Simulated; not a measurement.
# The stack of 1T-ZrS2 under 1T-CoBrI, shifted by two thirds of the diagonal between two gates, part 2 of 3

How do the bands of the stack of 1T-ZrS2 under 1T-CoBrI, shifted by two thirds of the diagonal follow a displacement field between two gates?

Plane-wave DFT, PBE-D3(BJ), built-in PAW.

So far. Step 2 (Relaxing the slab): The lattice constant a goes from 3.680 to 3.664 Å.

### Step 3. Gated layer, displacement field 0

The slab is cut off from its images along the normal. Two sheets of opposite charge stand for the gates, so the stack stays neutral in a displacement field; barriers ahead of the sheets keep electrons from leaking to them. The uncharged case sets the zero.

The cell differs from the one that the last finished run ended in (c 48.963 → 48.383 Å).

input.yaml reads:

```yaml
crystal:
  lattice:
    - [3.6644916272, 0.0, 0.0]
    - [-1.8322458136, 3.1735428411, 0.0]
    - [0.0, 0.0, 48.3827689365]
  atoms:
    - { symbol: S, position: [0.6666666667, 0.3333333333, 0.4030360483] }
    - { symbol: Zr, position: [0.0, 0.0, 0.432967654], spin: 0.01 }
    - { symbol: S, position: [0.3333333333, 0.6666666667, 0.4631042721] }
    - { symbol: I, position: [0.3333333333, 0.6666666667, 0.5382882854], spin: -0.01 }
    - { symbol: Co, position: [0.6666666667, 0.3333333333, 0.5690089054], spin: 0.9 }
    - { symbol: Br, position: [0.0, 0.0, 0.5969639517], spin: 0.03 }
  periodic: [true, true, false]
  symmetry: { detect: true }
magnetization:
  spin_polarized: true
kpoints:
  mp_grid: { grid: [24, 24, 1] }
  band_path:
    path: [[0, 0, 0], [0.5, 0, 0], [0.33333333, 0.33333333, 0], [0, 0, 0]]
    npoints: 16
hamiltonian:
  xc: pbe
  dispersion: d3bj
scf:
  occupations: { method: fermi_dirac, width: 0.02585 }
  convergence: { dr2_threshold: 1.0e-10 }
output:
  forces: true
  eigenvalues: true
  dos: { projected: true, e_range: [-3, 3], de: 0.01 }
  write_potential: true
  write_density: true
  volumetric_format: npy
  elf: true
external_charges:
  - { charge: 0, barrier: 10, axis: 3, height: 33.383, sigma: 0.25 }
  - { charge: 0, barrier: 10, axis: 3, height: 15.0, sigma: 0.25 }
```

Launch:

```
$ dft run input.yaml --threads 4 --pin off --max-ram 12288MiB --backend cpu --events-out ev --progress --plain --runs-dir out
```

Numbers of over 12 decimals in the logs are rounded to 6 here.

The log of the run:

```text
[...]
Crystal: 6 atoms, lattice volume = 562.664 Å³
Basis set: ecut = 420 eV, 10961 PW (Γ), exchange–correlation on 50×50×648 points (8 copies of the dense FFT grid, shifted against one another)
Bands: 40, of which v1, the nominal top of the filled ones, is band 33 counted from 1 (32 counted from 0)
Symmetry: 6 space group operations
[...]
k-points: 61 of 576 (time reversal used)
[...]
Starting moments: Σ|m| = 0.95 μB on 4 of 6 sites
[...]
SCF iter   1: F=—  HF=-21415.448803 eV  |F-HF|=—  |Δ(HF+E_count)|=         —  Δρ=1.14e-2 (↑1.14e-2 ↓1.12e-2)  dr2=1.88e1  dr2_m=4.79e-2  M=0.988 μB ∫|m|=1.054 μB  β_m=0.30  ethr=3.10e-3  ⟨swp⟩=19.2  Hψ=39697  notcnv=0
[...]
SCF iter  17: F=-21416.812305 eV  HF=-21416.812305 eV  |F-HF|=2.71e-9  |Δ(HF+E_count)|=   2.03e-9  Δρ=3.25e-8 (↑3.25e-8 ↓1.65e-8)  dr2=1.06e-11  dr2_m=8.31e-13  M=0.997 μB ∫|m|=1.104 μB  ethr=1.00e-12  ⟨swp⟩=24.6  Hψ=41187  notcnv=0
SCF 1 converged in 17 iterations: F = -21416.812305 eV  dr2 = 1.06e-11
[...]
NSCF: frozen V_eff on 49 k-points
SCF converged after 17 iterations
Magnetization: 0.9969 μB (32.9984 up, 32.0016 down)
Absolute magnetization: 1.1047 μB (∫|ρ↑−ρ↓|, with the PAW one-centre terms)
[...]
Per-site moments (μB) at R_I (Å): [(0.00234199, 1.057592), (0.016746, 1.057592), (-0.00137948, 1.059908), (-0.011083, 1.066566), (0.897705, 1.035822), (0.026484, 1.035822)]
Free energy (F): -21416.812305 eV
[...]
Internal energy: -21416.805238 eV  (E = F + TS)
E sigma→0 (E₀):  -21416.808771 eV
Entropy (-TS):   -0.007067 eV (-1.178 meV/atom)
Fermi energy:    -5.224754 eV
[...]
--- Forces (eV/Å), atoms and charges each counted from 1 ---
  atom   1  S      0.00000000     0.00000000    -0.00047199
  atom   2  Zr     0.00000000     0.00000000     0.00289791
  atom   3  S      0.00000000    -0.00000000    -0.00027932
  atom   4  I      0.00000000    -0.00000000    -0.00668794
  atom   5  Co     0.00000000    -0.00000000     0.01182853
  atom   6  Br     0.00000000     0.00000000    -0.00741470
  external charge   1     0.00000000     0.00000000     0.00030056
  external charge   2     0.00000000     0.00000000    -0.00017544
  max |Σ_I F_I| component, the external charges' with the atoms': 2.39e-6 eV/Å
--- Band table (eV; the first three rows and the last of 122) ---
  k-point 0 ↑: bands = [... 29 lower, -6.3421, -6.3421, -6.3258, -4.6306, -4.6306, -4.5957, -4.5957, -3.7151, ... 3 higher]
  k-point 1 ↑: bands = [... 29 lower, -6.4733, -6.3978, -6.2656, -4.6892, -4.6206, -4.5987, -4.5588, -3.6895, ... 3 higher]
  k-point 2 ↑: bands = [... 29 lower, -6.5448, -6.4092, -6.1696, -4.9170, -4.6778, -4.5608, -4.3834, -3.6118, ... 3 higher]
  k-point 60 ↓: bands = [... 29 lower, -6.0159, -5.7336, -5.6501, -4.5035, -4.1072, -3.8753, -3.1330, -3.1268, ... 3 higher]
```

Elapsed: 3.8 min, on 4 threads of Arm Neoverse V1, shared host; peak memory 2.4 GiB; 14 min of CPU time.

This step gave:

```yaml
energy_at_zero_smearing: -21416.8088 eV
total_moment: 0.9969 μB
site_moments: 0.002342, 0.01675, -0.001379, -0.01108, 0.8977, 0.02648 μB
potential_beyond_the_upper_barrier_and_gate_less_the_barrier_from_the_fermi_level: 5.094 eV
```

Running mean over a fixed 2.5 Å (it still follows the layers) of the planar mean; beyond a gate it holds the 10 eV model barrier. Table of electron's electrostatic potential energy less the Fermi level by z:

z (Å), electron's electrostatic potential energy less the Fermi level (eV) and a bar from the least value:
```
        4       15.4 ##############################
        5       15.4 ##############################
        6       15.4 ##############################
        7       15.4 ##############################
        8       15.4 ##############################
        9       15.4 ##############################
       10       15.4 ##############################
       11       15.4 ##############################
       12       15.4 ##############################
       13       15.4 ##############################
       14       14.2 #############################
       15       10.4 ########################
       16        6.5 ###################
       17        5.3 ##################
       18        3.4 ###############
       19       -1.1 ##########
       20       -7.6 ##
       21       -9.2 
       22       -7.0 ###
       23       -0.9 ##########
       24        2.3 ##############
       25        0.3 ############
       26       -3.5 #######
       27       -5.9 ####
       28       -7.8 ##
       29       -4.6 ######
       30        0.2 ############
       31        4.7 #################
       32        5.3 ##################
       33        8.6 ######################
       34       12.5 ###########################
       35       15.1 ##############################
       36       15.1 ##############################
       37       15.1 ##############################
       38       15.1 ##############################
       39       15.1 ##############################
       40       15.1 ##############################
       41       15.1 ##############################
       42       15.1 ##############################
       43       15.1 ##############################
       44       15.1 ##############################
```

The density of states has structure finer than the step of the table below, so its rows give means over 0.1 eV, whole bins alone (the curve runs from -3 to 2 eV). Peaks (eV: height): total -0.94: 14.3, -0.85: 12.1, -0.82: 13.2, -0.51: 17.8, -0.45: 15.0, -0.38: 11.1, 1.25: 10.7; up -1.46: 5.44, -1.25: 7.14, -1.10: 7.65, -0.94: 11.6, -0.89: 7.48, -0.82: 10.4, 0.07: 5.32; down -0.85: 8.05, -0.79: 5.83, -0.51: 17.8, -0.45: 13.7, -0.38: 9.91, 0.72: 7.34, 1.25: 10.1.

Table of density of states by energy, zero at the Fermi level; means over each step; values in states/eV a cell:

```
energy (eV)  total     up     down
       -2.9   6.13   3.83     2.30
       -2.8   5.30   1.92     3.38
       -2.7   4.30   1.73     2.58
       -2.6   4.35   2.04     2.31
       -2.5   4.45   2.01     2.45
       -2.4   5.03   2.59     2.44
       -2.3   6.15   2.98     3.16
       -2.2   5.64   2.61     3.04
       -2.1   5.43   2.63     2.80
       -2.0   3.01   1.42     1.60
       -1.9   2.44   1.16     1.28
       -1.8   2.25   1.07     1.17
       -1.7   2.29   1.17     1.12
       -1.6   2.61   1.42     1.18
       -1.5   4.93   3.46     1.48
       -1.4   5.19   3.78     1.41
       -1.3   4.12   3.93    0.191
       -1.2   1.98   1.81    0.169
       -1.1   4.66   4.58   0.0859
       -1.0   7.70   5.72     1.98
       -0.9   11.1   6.89     4.22
       -0.8   6.79   2.78     4.01
       -0.7  0.531      0    0.531
       -0.6   2.69      0     2.69
       -0.5   11.6  0.686     10.9
       -0.4   7.42   1.32     6.10
       -0.3   2.78   2.78        0
       -0.2   1.80   1.80        0
       -0.1   1.49   1.49        0
        0.0   3.45   3.44  0.00384
        0.1   4.49   4.01    0.472
        0.2   3.32   2.68    0.634
        0.3   3.17   2.46    0.710
        0.4   2.17   1.41    0.759
        0.5   2.15   1.32    0.837
        0.6   2.49   1.44     1.05
        0.7   5.91   1.56     4.35
        0.8   3.86   1.13     2.72
        0.9   5.41   1.26     4.16
        1.0   3.32  0.982     2.34
        1.1   4.46  0.825     3.63
        1.2   5.86  0.847     5.01
        1.3   5.13  0.682     4.45
        1.4   1.54  0.523     1.02
        1.5   1.28  0.666    0.612
        1.6   1.80  0.909    0.889
        1.7   1.94  0.976    0.967
        1.8   2.19   1.11     1.09
        1.9   2.44   1.23     1.20
```

Projected DOS per atom over height of the atomic layer and energy from the Fermi level. Layers: S Zr S I Co Br from below.

Ten even steps from '0' (0.0 states/eV) to '9' (7.1 states/eV), each cell a mean:
```
020000
010000
010000
010130
020020
020020
010000
010010
000120
000010
000060
000050
000090
000060
000030
101010
101000
101000
202000
101101
101101
101200
```
Columns: height of the atomic layer (Å) from 19.5 to 28.9 (not evenly spaced); rows upwards: energy from the Fermi level (eV) from -2.98 to 1.97.

Projected DOS per atom, spin up over height of the atomic layer and energy from the Fermi level. Layers: S Zr S I Co Br from below.

Values in states/eV, 22 rows by 6 columns, each cell a mean:
```
0.14 0.89 0.14 0.00 0.00 0.00
0.12 0.66 0.12 0.00 0.00 0.00
0.07 0.40 0.07 0.00 0.00 0.00
0.07 0.66 0.07 0.00 0.00 0.00
0.10 0.84 0.10 0.00 0.00 0.00
0.12 1.04 0.12 0.01 0.01 0.01
0.10 0.68 0.10 0.17 0.18 0.06
0.07 0.47 0.08 0.55 0.76 0.28
0.05 0.23 0.02 0.84 1.66 0.57
0.01 0.05 0.01 0.42 1.02 0.30
0.00 0.01 0.00 0.37 1.10 0.29
0.00 0.00 0.00 0.00 0.00 0.00
0.01 0.00 0.01 0.22 3.65 0.39
0.02 0.00 0.03 0.15 3.95 0.23
0.17 0.02 0.17 0.11 2.81 0.10
0.55 0.05 0.54 0.08 1.33 0.12
0.42 0.07 0.42 0.05 0.08 0.05
0.60 0.14 0.59 0.07 0.10 0.06
1.02 0.19 0.99 0.19 0.14 0.16
0.56 0.16 0.51 0.51 0.16 0.47
0.36 0.14 0.32 0.44 0.20 0.38
0.66 0.32 0.59 0.64 0.35 0.39
```
Columns: height of the atomic layer (Å) from 19.5 to 28.9 (not evenly spaced); rows upwards: energy from the Fermi level (eV) from -2.98 to 1.97.

Projected DOS per atom, spin down over height of the atomic layer and energy from the Fermi level. Layers: S Zr S I Co Br from below.

Ten even steps from '_' (0.0 states/eV) to '@' (4.0 states/eV), each cell a mean:
```
__::________
__..________
__..________
__..__..**..
__::____--__
__::____--__
__..________
__..________
____________
____________
________@@__
________@@__
________%%__
________..__
____________
..__..______
..__..______
..__..______
::__::..____
..__....__..
..__....__..
..__..::____
```
Columns: height of the atomic layer (Å) from 19.5 to 28.9 (not evenly spaced); rows upwards: energy from the Fermi level (eV) from -2.98 to 1.97.

Deep bands are left out, so band numbers here count from the lowest band kept and differ from the log's. The electronic bands at the labelled points (eV, zero at the Fermi level; # counts the bands kept):

| point | up #16 | up #17 | up #18 | up #19 | down #14 | down #15 | down #16 | down #17 |
| --- | --- | --- | --- | --- | --- | --- | --- | --- |
| Γ | 0.59 | 0.59 | 0.63 | 0.63 | -0.92 | -0.67 | 0.62 | 0.62 |
| halfway | -0.35 | 0.27 | 0.42 | 1.76 | -0.51 | -0.38 | 0.42 | 0.80 |
| M | -0.04 | 0.26 | 0.28 | 2.32 | -0.56 | -0.53 | 0.06 | 1.26 |
| halfway | -0.26 | 0.11 | 0.75 | 2.25 | -0.55 | -0.49 | 0.74 | 0.84 |
| K | -0.50 | -0.03 | 1.32 | 2.07 | -0.51 | -0.43 | 0.72 | 1.12 |
| halfway | -0.28 | -0.10 | 1.01 | 1.28 | -0.50 | -0.40 | 0.80 | 0.96 |
| Γ | 0.59 | 0.59 | 0.63 | 0.63 | -0.92 | -0.67 | 0.62 | 0.62 |

Spin density in the ca plane at fractional y = 0.000, with atoms of Zr and Br within 0.2 Å of it.

Values in units of 1e-2 e/Å³, 6 rows by 16 columns, each cell a mean:
```
 0.0  0.0  0.0  0.2  0.3  0.4  0.1  0.0  0.2  0.5  0.1  0.3  1.1  0.2  0.1  0.0
 0.0  0.0  0.0  0.1  0.2  0.1  0.0  0.0  0.2  0.4 -0.2 -0.1  0.0  0.3  0.1  0.0
 0.0  0.0  0.0  0.0  0.1  0.0  0.0  0.0  0.1 -0.1 -0.4  0.4  0.0  0.1  0.0  0.0
 0.0  0.0  0.0  0.0  0.1  0.0  0.0  0.0  0.1  0.0 -0.4  0.2  0.0  0.1  0.0  0.0
 0.0  0.0  0.0  0.1  0.2  0.2  0.1  0.0  0.2  0.5  0.0 -0.1  0.2  0.3  0.1  0.0
 0.0  0.0  0.0  0.2  0.4  0.4  0.1  0.0  0.2  0.5  0.1  0.5  1.3  0.1  0.1  0.0
```
Columns run along c (16.0 Å, from fractional 0.34 to 0.67 of the cell), rows up along a (3.7 Å). Atoms in or near the plane, at fractional coordinates: Zr at (0.43, 0.00), Br at (0.60, 0.00).

Electrostatic potential energy in the ca plane at fractional y = 0.000, with atoms of Zr and Br within 0.2 Å of it. With pseudopotentials it is smooth inside the atoms' cores, unlike the true potential.

Ten even steps from '0' (-70 eV) to '9' (10 eV), each cell a mean:
```
88874000267888888888888887400037888888889999
88876322578888888888888888732368888888889999
88887666778888888888778888877788888888889999
88888777788888888887777778888888888888889999
88778888887888888877667777888888888888889999
88778888887888888887677777888888888888889999
88887777778888888887777888887888888888889999
88877544678888888888888888764578888888889999
88875100367888888888888887510157888888889999
88874000157888888888888887300037888888889999
```
Columns run along c (16.0 Å, from fractional 0.39 to 0.72 of the cell; values clipped at the 3rd and 97th percentile), rows up along a (3.7 Å). Atoms in or near the plane, at fractional coordinates: Zr at (0.43, 0.00), Br at (0.60, 0.00).

Valence density in the ca plane at fractional y = 0.000, with atoms of Zr and Br within 0.2 Å of it. It is the smooth field of the valence electrons, not physical close to the nuclei.

Values in e/Å³, 6 rows by 16 columns, each cell a mean:
```
2.7 1.8 0.1 0.0 0.0 0.1 0.1 0.3 0.9 0.8 0.1 0.0 0.0 0.0 0.0 0.0
0.5 0.4 0.2 0.0 0.0 0.2 0.2 0.2 0.5 0.3 0.0 0.0 0.0 0.0 0.0 0.0
0.2 0.2 0.3 0.1 0.1 0.4 0.5 0.3 0.1 0.1 0.0 0.0 0.0 0.0 0.0 0.0
0.2 0.2 0.3 0.1 0.1 0.3 0.4 0.3 0.2 0.1 0.0 0.0 0.0 0.0 0.0 0.0
1.1 0.7 0.1 0.0 0.0 0.1 0.2 0.2 0.8 0.5 0.0 0.0 0.0 0.0 0.0 0.0
3.1 2.2 0.1 0.0 0.0 0.0 0.1 0.3 0.8 0.8 0.1 0.0 0.0 0.0 0.0 0.0
```
Columns run along c (16.0 Å, from fractional 0.42 to 0.75 of the cell), rows up along a (3.7 Å). Atoms in or near the plane, at fractional coordinates: Zr at (0.43, 0.00), Br at (0.60, 0.00).

There is no gap.

### Step 4. Gated layer, displacement field 0.905 V/nm

Changes to input.yaml since step 3:

```diff
@@ -30,3 +30,2 @@
   eigenvalues: true
-  dos: { projected: true, e_range: [-3, 3], de: 0.01 }
   write_potential: true
@@ -34,5 +33,6 @@
   volumetric_format: npy
-  elf: true
 external_charges:
   - { charge: 0, barrier: 10, axis: 3, height: 33.383, sigma: 0.25 }
+  - { charge: -0.005815, axis: 3, height: 34.883, sigma: 0.5 }
   - { charge: 0, barrier: 10, axis: 3, height: 15.0, sigma: 0.25 }
+  - { charge: 0.005815, axis: 3, height: 13.5, sigma: 0.5 }
```

The log of the run:

```text
[...]
Crystal: 6 atoms, lattice volume = 562.664 Å³
Basis set: ecut = 420 eV, 10961 PW (Γ), exchange–correlation on 50×50×648 points (8 copies of the dense FFT grid, shifted against one another)
Bands: 40, of which v1, the nominal top of the filled ones, is band 33 counted from 1 (32 counted from 0)
Symmetry: 6 space group operations
[...]
k-points: 61 of 576 (time reversal used)
[...]
Starting moments: Σ|m| = 0.95 μB on 4 of 6 sites
[...]
SCF iter   1: F=—  HF=-21415.450382 eV  |F-HF|=—  |Δ(HF+E_count)|=         —  Δρ=1.14e-2 (↑1.14e-2 ↓1.12e-2)  dr2=1.86e1  dr2_m=4.69e-2  M=0.985 μB ∫|m|=1.052 μB  β_m=0.30  ethr=3.10e-3  ⟨swp⟩=19.1  Hψ=39566  notcnv=0
[...]
SCF iter  16: F=-21416.811287 eV  HF=-21416.811287 eV  |F-HF|=5.27e-9  |Δ(HF+E_count)|=   2.72e-9  Δρ=5.06e-8 (↑5.06e-8 ↓2.68e-8)  dr2=2.93e-11  dr2_m=1.87e-12  M=0.995 μB ∫|m|=1.103 μB  ethr=1.00e-12  ⟨swp⟩=26.5  Hψ=42982  notcnv=0
SCF 1 converged in 16 iterations: F = -21416.811287 eV  dr2 = 2.93e-11
[...]
SCF converged after 16 iterations
Magnetization: 0.9954 μB (32.9977 up, 32.0023 down)
Absolute magnetization: 1.1036 μB (∫|ρ↑−ρ↓|, with the PAW one-centre terms)
[...]
Per-site moments (μB) at R_I (Å): [(0.00254259, 1.057592), (0.018527, 1.057592), (-0.00134909, 1.059908), (-0.011289, 1.066566), (0.893135, 1.035822), (0.026201, 1.035822)]
Free energy (F): -21416.811287 eV
[...]
Internal energy: -21416.804285 eV  (E = F + TS)
E sigma→0 (E₀):  -21416.807786 eV
Entropy (-TS):   -0.007002 eV (-1.167 meV/atom)
Fermi energy:    -5.218290 eV
[...]
--- Forces (eV/Å), atoms and charges each counted from 1 ---
  atom   1  S      0.00000000     0.00000000    -0.01759341
  atom   2  Zr     0.00000000     0.00000000     0.02331448
  atom   3  S      0.00000000    -0.00000000    -0.00271453
  atom   4  I      0.00000000     0.00000000    -0.00518353
  atom   5  Co     0.00000000    -0.00000000     0.01888857
  atom   6  Br    -0.00000000     0.00000000    -0.01678604
  external charge   1     0.00000000     0.00000000     0.00026848
  external charge   2     0.00000000     0.00000000    -0.00026309
  external charge   3     0.00000000     0.00000000    -0.00019561
  external charge   4     0.00000000     0.00000000     0.00026305
  max |Σ_I F_I| component, the external charges' with the atoms': 1.62e-6 eV/Å
--- Band table (eV; the first three rows and the last of 122) ---
  k-point 0 ↑: bands = [... 29 lower, -6.3484, -6.3484, -6.3195, -4.6346, -4.6346, -4.5895, -4.5895, -3.7236, ... 3 higher]
  k-point 1 ↑: bands = [... 29 lower, -6.4796, -6.4039, -6.2588, -4.6826, -4.6143, -4.6031, -4.5630, -3.6981, ... 3 higher]
  k-point 2 ↑: bands = [... 29 lower, -6.5509, -6.4019, -6.1624, -4.9100, -4.6710, -4.5657, -4.3880, -3.6204, ... 3 higher]
  k-point 60 ↓: bands = [... 29 lower, -6.0127, -5.7308, -5.6468, -4.5021, -4.1044, -3.8771, -3.1374, -3.1298, ... 3 higher]
```

Wall time 3.5 min (4 threads); peak memory 2.4 GiB; 14 min of CPU time.

This step gave:

```yaml
energy_at_zero_smearing: -21416.8078 eV
total_moment: 0.9954 μB
site_moments: 0.002543, 0.01853, -0.001349, -0.01129, 0.8931, 0.02620 μB
potential_beyond_the_upper_barrier_and_gate_less_the_barrier_from_the_fermi_level: 5.550 eV
```

Deep bands are left out, so band numbers here count from the lowest band kept and differ from the log's. Electronic bands along the path, in eV, zero at the Fermi level; # counts the bands kept:

```
  point  up #16  up #17  up #18  up #19  down #14  down #15  down #16  down #17
      Γ    0.58    0.58    0.63    0.63     -0.93     -0.67      0.61      0.61
halfway   -0.34    0.28    0.40    1.75     -0.51     -0.38      0.41      0.79
      M   -0.05    0.26    0.29    2.31     -0.57     -0.54      0.05      1.26
halfway   -0.26    0.11    0.74    2.23     -0.55     -0.49      0.73      0.84
      K   -0.50   -0.03    1.31    2.06     -0.51     -0.43      0.72      1.11
halfway   -0.27   -0.10    1.00    1.27     -0.50     -0.41      0.80      0.96
      Γ    0.58    0.58    0.63    0.63     -0.93     -0.67      0.61      0.61
```

There is no gap.

Of the bands kept, 2 cross the Fermi level on this path, both spins counted.

### Step 5. Gated layer, displacement field 1.81 V/nm

Changes to input.yaml since step 4:

```diff
@@ -35,4 +35,4 @@
   - { charge: 0, barrier: 10, axis: 3, height: 33.383, sigma: 0.25 }
-  - { charge: -0.005815, axis: 3, height: 34.883, sigma: 0.5 }
+  - { charge: -0.011629, axis: 3, height: 34.883, sigma: 0.5 }
   - { charge: 0, barrier: 10, axis: 3, height: 15.0, sigma: 0.25 }
-  - { charge: 0.005815, axis: 3, height: 13.5, sigma: 0.5 }
+  - { charge: 0.011629, axis: 3, height: 13.5, sigma: 0.5 }
```

The log of the run:

```text
[...]
Crystal: 6 atoms, lattice volume = 562.664 Å³
Basis set: ecut = 420 eV, 10961 PW (Γ), exchange–correlation on 50×50×648 points (8 copies of the dense FFT grid, shifted against one another)
Bands: 40, of which v1, the nominal top of the filled ones, is band 33 counted from 1 (32 counted from 0)
Symmetry: 6 space group operations
[...]
k-point 0 ↑: bands = [... 29 lower, -6.3551, -6.3551, -6.3145, -4.6390, -4.6390, -4.5844, -4.5844, -3.7324, ... 3 higher]
  k-point 1 ↑: bands = [... 29 lower, -6.4861, -6.4103, -6.2533, -4.6773, -4.6095, -4.6077, -4.5672, -3.7069, ... 3 higher]
  k-point 2 ↑: bands = [... 29 lower, -6.5574, -6.3960, -6.1565, -4.9042, -4.6655, -4.5707, -4.3928, -3.6293, ... 3 higher]
  k-point 60 ↓: bands = [... 29 lower, -6.0109, -5.7295, -5.6448, -4.5022, -4.1031, -3.8793, -3.1423, -3.1332, ... 3 higher]
[key lines of the parts left out:]
SCF converged after 17 iterations
Magnetization: 0.9935 μB (32.9967 up, 32.0033 down)
Free energy (F): -21416.805188 eV
Fermi energy:    -5.213123 eV
```

Wall time 3.5 min (4 threads); peak memory 2.4 GiB.

There is no gap.

(Part 2 of 3 ends here.)

[Logs are printed without paths, hosts, clocks, repeated set-up lines and the standing remarks that a program may print on its own settings, such as how far it seeks lower states.]

[Hosts, paths, dates, database ids (printed as entryN), source tags and the programs' standing remarks are cut or masked in the printed files.]

[Maps of the electrostatic potential energy from the program leave out the sawtooth potential of an applied field or a dipole correction, so their vacuum need not be flat; planar profiles and work functions include it.]
